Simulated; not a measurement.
# Simulated STM of Cu(110)-(3x1)-In surface alloy, part 3 of 3

Wanted: filled- and empty-state images of Cu(110)-(3x1)-In surface alloy.

Plane-wave DFT, PBEsol, built-in PAW (the session's first sound run).

So far, work function, upper face (eV): step 2 (relaxing the slab) 4.25.

## Step 3: Images and spectra (continued)

Level of this step: plane-wave DFT, PBEsol, built-in PAW; Tersoff-Hamann images.

Band density in the cb plane at fractional x = 0.000, with atoms of Cu and In within 0.2 Å of it.

Values in Å⁻³, 11 rows by 16 columns, each cell a mean:
```
0.00 0.01 0.09 0.08 0.02 0.16 0.02 0.08 0.06 0.01 0.00 0.00 0.00 0.00 0.00 0.00
0.00 0.01 0.02 0.01 0.01 0.01 0.01 0.02 0.02 0.01 0.00 0.00 0.00 0.00 0.00 0.00
0.00 0.00 0.03 0.03 0.01 0.04 0.01 0.01 0.02 0.02 0.00 0.00 0.00 0.00 0.00 0.00
0.00 0.00 0.12 0.13 0.01 0.30 0.01 0.01 0.02 0.02 0.00 0.00 0.00 0.00 0.00 0.00
0.00 0.00 0.03 0.03 0.01 0.05 0.01 0.01 0.02 0.02 0.00 0.00 0.00 0.00 0.00 0.00
0.00 0.01 0.02 0.01 0.01 0.01 0.01 0.02 0.02 0.01 0.00 0.00 0.00 0.00 0.00 0.00
0.00 0.01 0.08 0.07 0.02 0.14 0.01 0.07 0.05 0.01 0.00 0.00 0.00 0.00 0.00 0.00
0.00 0.01 0.15 0.17 0.02 0.33 0.02 0.21 0.13 0.01 0.00 0.00 0.00 0.00 0.00 0.00
0.00 0.01 0.02 0.02 0.01 0.02 0.01 0.03 0.02 0.01 0.00 0.00 0.00 0.00 0.00 0.00
0.00 0.01 0.02 0.02 0.01 0.02 0.01 0.03 0.02 0.01 0.00 0.00 0.00 0.00 0.00 0.00
0.00 0.01 0.15 0.16 0.02 0.31 0.02 0.21 0.12 0.01 0.00 0.00 0.00 0.00 0.00 0.00
```
Columns run along c (16.0 Å, from fractional 0.25 to 0.96 of the cell), rows up along b (7.7 Å). Atoms in or near the plane, at fractional coordinates: Cu at (0.38, 0.00), Cu at (0.38, 0.33), Cu at (0.38, 0.67), Cu at (0.49, 0.00), Cu at (0.49, 0.33), Cu at (0.49, 0.67), Cu at (0.59, 0.01), Cu at (0.59, 0.33), In at (0.61, 0.67).

By hand: a state at energy E under a flat barrier decays with κ = 0.512 √(barrier in eV) Å⁻¹. For the window at +0.1 V the mean barrier is 4.22 − (+0.05) = 4.17 eV, so κ = 1.05 Å⁻¹ for states at the zone centre; the fit gives 1.21 Å⁻¹. It is larger, as for states with momentum along the surface, which decay faster.

Over the biases and setpoints the corrugation runs from 0.62 to 1.4 Å.

## Step 4: Varying the input

A run with a changed input: it repeats the earlier run that gave the images with kpoints.mp_grid.grid from [16, 8, 1] to [4, 2, 1]; its output block differs too.

The input, input.yaml:

```yaml
crystal:
  lattice:
    - [3.61, 0.0, 0.0]
    - [0.0, 7.6579664403, 0.0]
    - [0.0, 0.0, 22.5653109602]
  atoms:
    - { symbol: Cu, position: [0.0, 1.7e-09, 0.3766843725] }
    - { symbol: Cu, position: [0.0, 0.3333333317, 0.3766843725] }
    - { symbol: Cu, position: [0.0, 0.6666666667, 0.3766843725] }
    - { symbol: Cu, position: [0.5, 0.1666666667, 0.4332458683] }
    - { symbol: Cu, position: [0.5, 0.5000000017, 0.4332458683] }
    - { symbol: Cu, position: [0.5, 0.8333333317, 0.4332458683] }
    - { symbol: Cu, position: [0.0, 0.0008772374, 0.4859348538] }
    - { symbol: Cu, position: [0.0, 0.3324560959, 0.4859348538] }
    - { symbol: Cu, position: [0.0, 0.6666666667, 0.4867011038] }
    - { symbol: Cu, position: [0.5, 0.1666666667, 0.5436617862] }
    - { symbol: Cu, position: [0.5, 0.4950851691, 0.5432969338] }
    - { symbol: Cu, position: [0.5, 0.8382481642, 0.5432969338] }
    - { symbol: Cu, position: [0.0, 0.0064930181, 0.5937561282] }
    - { symbol: Cu, position: [0.0, 0.3268403152, 0.5937561282] }
    - { symbol: In, position: [0.0, 0.6666666667, 0.6114928975] }
kpoints:
  mp_grid: { grid: [4, 2, 1] }
hamiltonian:
  xc: pbesol
scf:
  occupations: { method: fermi_dirac, width: 0.05 }
  convergence: { dr2_threshold: 1.0e-09 }
  n_extra_bands: 30
efield:
  axis: 3
  dipole_correction: true
  ramp_position: 0.97
  ramp_width: 0.06
output:
  band_densities: [{ e_range: [-0.5, 0] }, { e_range: [0, 0.5] }]
  write_potential: true
  write_density: true
  volumetric_format: npy
```

On the command line:

```
dft run input.yaml --threads 4 --pin off --max-ram 6144MiB --backend cpu --events-out ev --progress --plain --runs-dir out
```

Numbers of over 12 decimals in the logs are rounded to 6 here.

Log:

```text
[...]
Crystal: 15 atoms, lattice volume = 623.824 Å³
Basis set: ecut = 420 eV, 12155 PW (Γ)
Bands: 170, of which v1, the nominal top of the filled ones, is band 140 counted from 1 (139 counted from 0)
Symmetry: 4 space group operations
[...]
k-points: 6 of 8
[...]
SCF iter   1: F=—  HF=-97762.330488 eV  |F-HF|=—  |Δ(HF+E_count)|=         —  Δρ=1.11e-2  dr2=4.49e-1  ethr=1.77e-3  p=0.010 e·Å  D=2.98e-3 V/Å  ΔV_dip=-0.07 eV  dr2_dipole=2.64e-3  V_vac-E_F(+/−)=4.20/4.26 eV  ⟨swp⟩=7.7  Hψ=4490  notcnv=0  defer=72
[...]
SCF iter  14: F=-97762.227365 eV  HF=-97762.227365 eV  |F-HF|=3.33e-9  |Δ(HF+E_count)|=   8.54e-9  Δρ=2.67e-7  dr2=3.00e-10  ethr=1.00e-12  p=0.014 e·Å  D=3.96e-3 V/Å  ΔV_dip=-0.09 eV  dr2_dipole=1.10e-13  V_vac-E_F(+/−)=4.17/4.26 eV  ⟨swp⟩=18.5  Hψ=4709  notcnv=0
the search or the solves at the SCF's close seem to have found levels that the self-consistency loop had missed (the run counts 1). By its estimate they hold under 1e-12 electrons; where the run keeps them, the occupations were computed again with them
SCF 1 converged in 14 iterations: F = -97762.227365 eV  dr2 = 3.00e-10
[...]
SCF converged after 14 iterations
Free energy (F): -97762.227365 eV
[...]
Internal energy: -97762.207522 eV  (E = F + TS)
E sigma→0 (E₀):  -97762.217444 eV
Entropy (-TS):   -0.019843 eV (-1.323 meV/atom)
Fermi energy:    1.914846 eV
Dipole field:    D = 0.003959 V/Å  (p = 0.013647 e·Å, saw-weighted, corrected)
Work function:   Φ+ = 4.1659 eV   Φ− = 4.2553 eV
[...]
--- Band table (eV; the first three rows and the last of 6) ---
  k-point 0: bands = [... 136 lower, 0.4282, 0.4917, 1.5115, 1.6663, 2.1254, 3.8246, 4.2067, 4.2729, ... 26 higher]
  k-point 1: bands = [... 136 lower, 0.8625, 1.6149, 1.6590, 2.1875, 2.2855, 2.3812, 3.0232, 3.5002, ... 26 higher]
  k-point 2: bands = [... 136 lower, 0.8056, 0.8560, 1.4189, 2.0560, 2.5898, 2.7934, 3.1694, 4.0585, ... 26 higher]
  k-point 5: bands = [... 136 lower, 1.1149, 1.2724, 1.4325, 1.7021, 2.0709, 2.1887, 2.6604, 3.0015, ... 26 higher]
--- Band densities, each state counted as filled ---
  window                                       electrons  max residual (eV)  cut levels
  e_range: [-0.5, 0]                            3.250000             8.8e-7           0
  e_range: [0, 0.5]                             2.750000             4.4e-5           0
```

The job ended after 24 s (4 threads of Arm Neoverse V2, shared host; peak memory 2 GiB).

| quantity | this run | earlier run | difference |
| --- | --- | --- | --- |
| work function, upper face (eV) | 4.166 | 4.218 | -0.052 |
| work function, lower face (eV) | 4.255 | 4.320 | -0.065 |
| dipole along the normal (e·Å) | 0.01365 | 0.01567 | -0.0020 |
| decay constant at -0.5 V (Å⁻¹) | 1.262 | 1.179 | 0.083 |
| corrugation at -0.5 V, setpoint from 2.5 Å (Å) | 0.9386 | 1.157 | -0.22 |
| decay constant at +0.5 V (Å⁻¹) | 1.043 | 1.042 | 8.1e-4 |

What moves beyond 0.01 in its unit (for the dipole 0.5 % and 5e-5 e·Å, for corrugations under 0.1 Å a tenth of their size): dipole along the normal (-0.00203 e·Å), corrugation at -0.5 V, setpoint from 2.5 Å (-0.218 Å), decay constant at -0.5 V (+0.0829 Å⁻¹), work function, lower face (-0.0651 eV) and work function, upper face (-0.0519 eV).

The change shows in the results, which are not taken further.

## Step 5: The same run with other settings

An input spoilt on purpose, to show how the run answers: it repeats the earlier run that gave the images with scf.n_extra_bands from 30 to 0 and scf.occupations from method: fermi_dirac, width: 0.05 to method: fermi_dirac, width: 0.3, and scf.max_iter set to 60; its output block differs too.

Changes to input.yaml since step 4:

```diff
@@ -22,3 +22,3 @@
 kpoints:
-  mp_grid: { grid: [4, 2, 1] }
+  mp_grid: { grid: [16, 8, 1] }
 hamiltonian:
@@ -26,5 +26,6 @@
 scf:
-  occupations: { method: fermi_dirac, width: 0.05 }
+  occupations: { method: fermi_dirac, width: 0.3 }
   convergence: { dr2_threshold: 1.0e-09 }
-  n_extra_bands: 30
+  n_extra_bands: 0
+  max_iter: 60
 efield:
```

Log:

```text
Error: inconsistent input (scf.n_extra_bands, scf.occupations.method): n_bands = 140 leaves no empty band above the 140 bands per channel that the deck's 279 electrons occupy, and the occupations search for the Fermi level (a smearing at a finite width, or tetrahedra): a level found among occupied bands alone can fill a metal as an insulator; raise scf.n_extra_bands until at least 141 bands are solved (omitted, it auto-derives to 186) (see scf.n_extra_bands in the input reference)
```

It took 0.09 s on 4 threads; peak memory 0.087 GiB.

The input was rejected at the start.

The program's message: “Error: inconsistent input (scf.n_extra_bands, scf.occupations.method): n_bands = 140 leaves no empty band above the 140 bands per channel that the deck's 279 electrons occupy, and the occupations sear …”

The fault put into the input: too few bands.

## Step 6: What came out

```json
{
 "work function": "4.22 eV",
 "filled states, sample bias -0.1 V, setpoint the mean density at 4 Å": "corrugation 1.3 Å, highest over In",
 "filled states, sample bias -0.5 V, setpoint the mean density at 2.5 Å": "corrugation 1.2 Å, highest over In",
 "filled states, sample bias -0.5 V, setpoint the mean density at 4 Å": "corrugation 0.97 Å, highest over In",
 "filled states, sample bias -1 V, setpoint the mean density at 2.5 Å": "corrugation 0.85 Å, highest over In",
 "filled states, sample bias -1 V, setpoint the mean density at 4 Å": "corrugation 0.62 Å, highest over In",
 "empty states, sample bias +0.1 V, setpoint the mean density at 2.5 Å": "corrugation 1.2 Å, highest over In",
 "empty states, sample bias +0.1 V, setpoint the mean density at 4 Å": "corrugation 1.1 Å, highest over In",
 "empty states, sample bias +0.5 V, setpoint the mean density at 2.5 Å": "corrugation 1.4 Å, highest over In",
 "empty states, sample bias +0.5 V, setpoint the mean density at 4 Å": "corrugation 0.94 Å, highest over In",
 "empty states, sample bias +1 V, setpoint the mean density at 2.5 Å": "corrugation 1.3 Å, highest over In",
 "empty states, sample bias +1 V, setpoint the mean density at 4 Å": "corrugation 0.86 Å, highest over In"
}
```

In words: The bright spots lie over In in the filled states and over In in the empty states, with corrugations from 0.62 to 1.4 Å. Between 3 and 5 Å the density falls as exp(−2κz) with κ from 1.04 to 1.21 Å⁻¹, so the current drops by a factor of 8.0 to 11 per ångström. Windows of 0.1 eV or less hold few states of the mesh, so their images are sensitive to sampling. The Tersoff-Hamann model takes an s-wave tip and leaves out forces between tip and sample. Images nearer than 3 Å are at the edge of what it can describe. The in-plane cell was held at the value typed in, not relaxed. Spin-orbit coupling is left out, which matters for the bands of elements this heavy.

[Logs are printed without paths, hosts, clocks, repeated set-up lines and the standing remarks that a program may print on its own settings, such as how far it seeks lower states.]

[Hosts, paths, dates, database ids (printed as entryN), source tags and the programs' standing remarks are cut or masked in the printed files.]
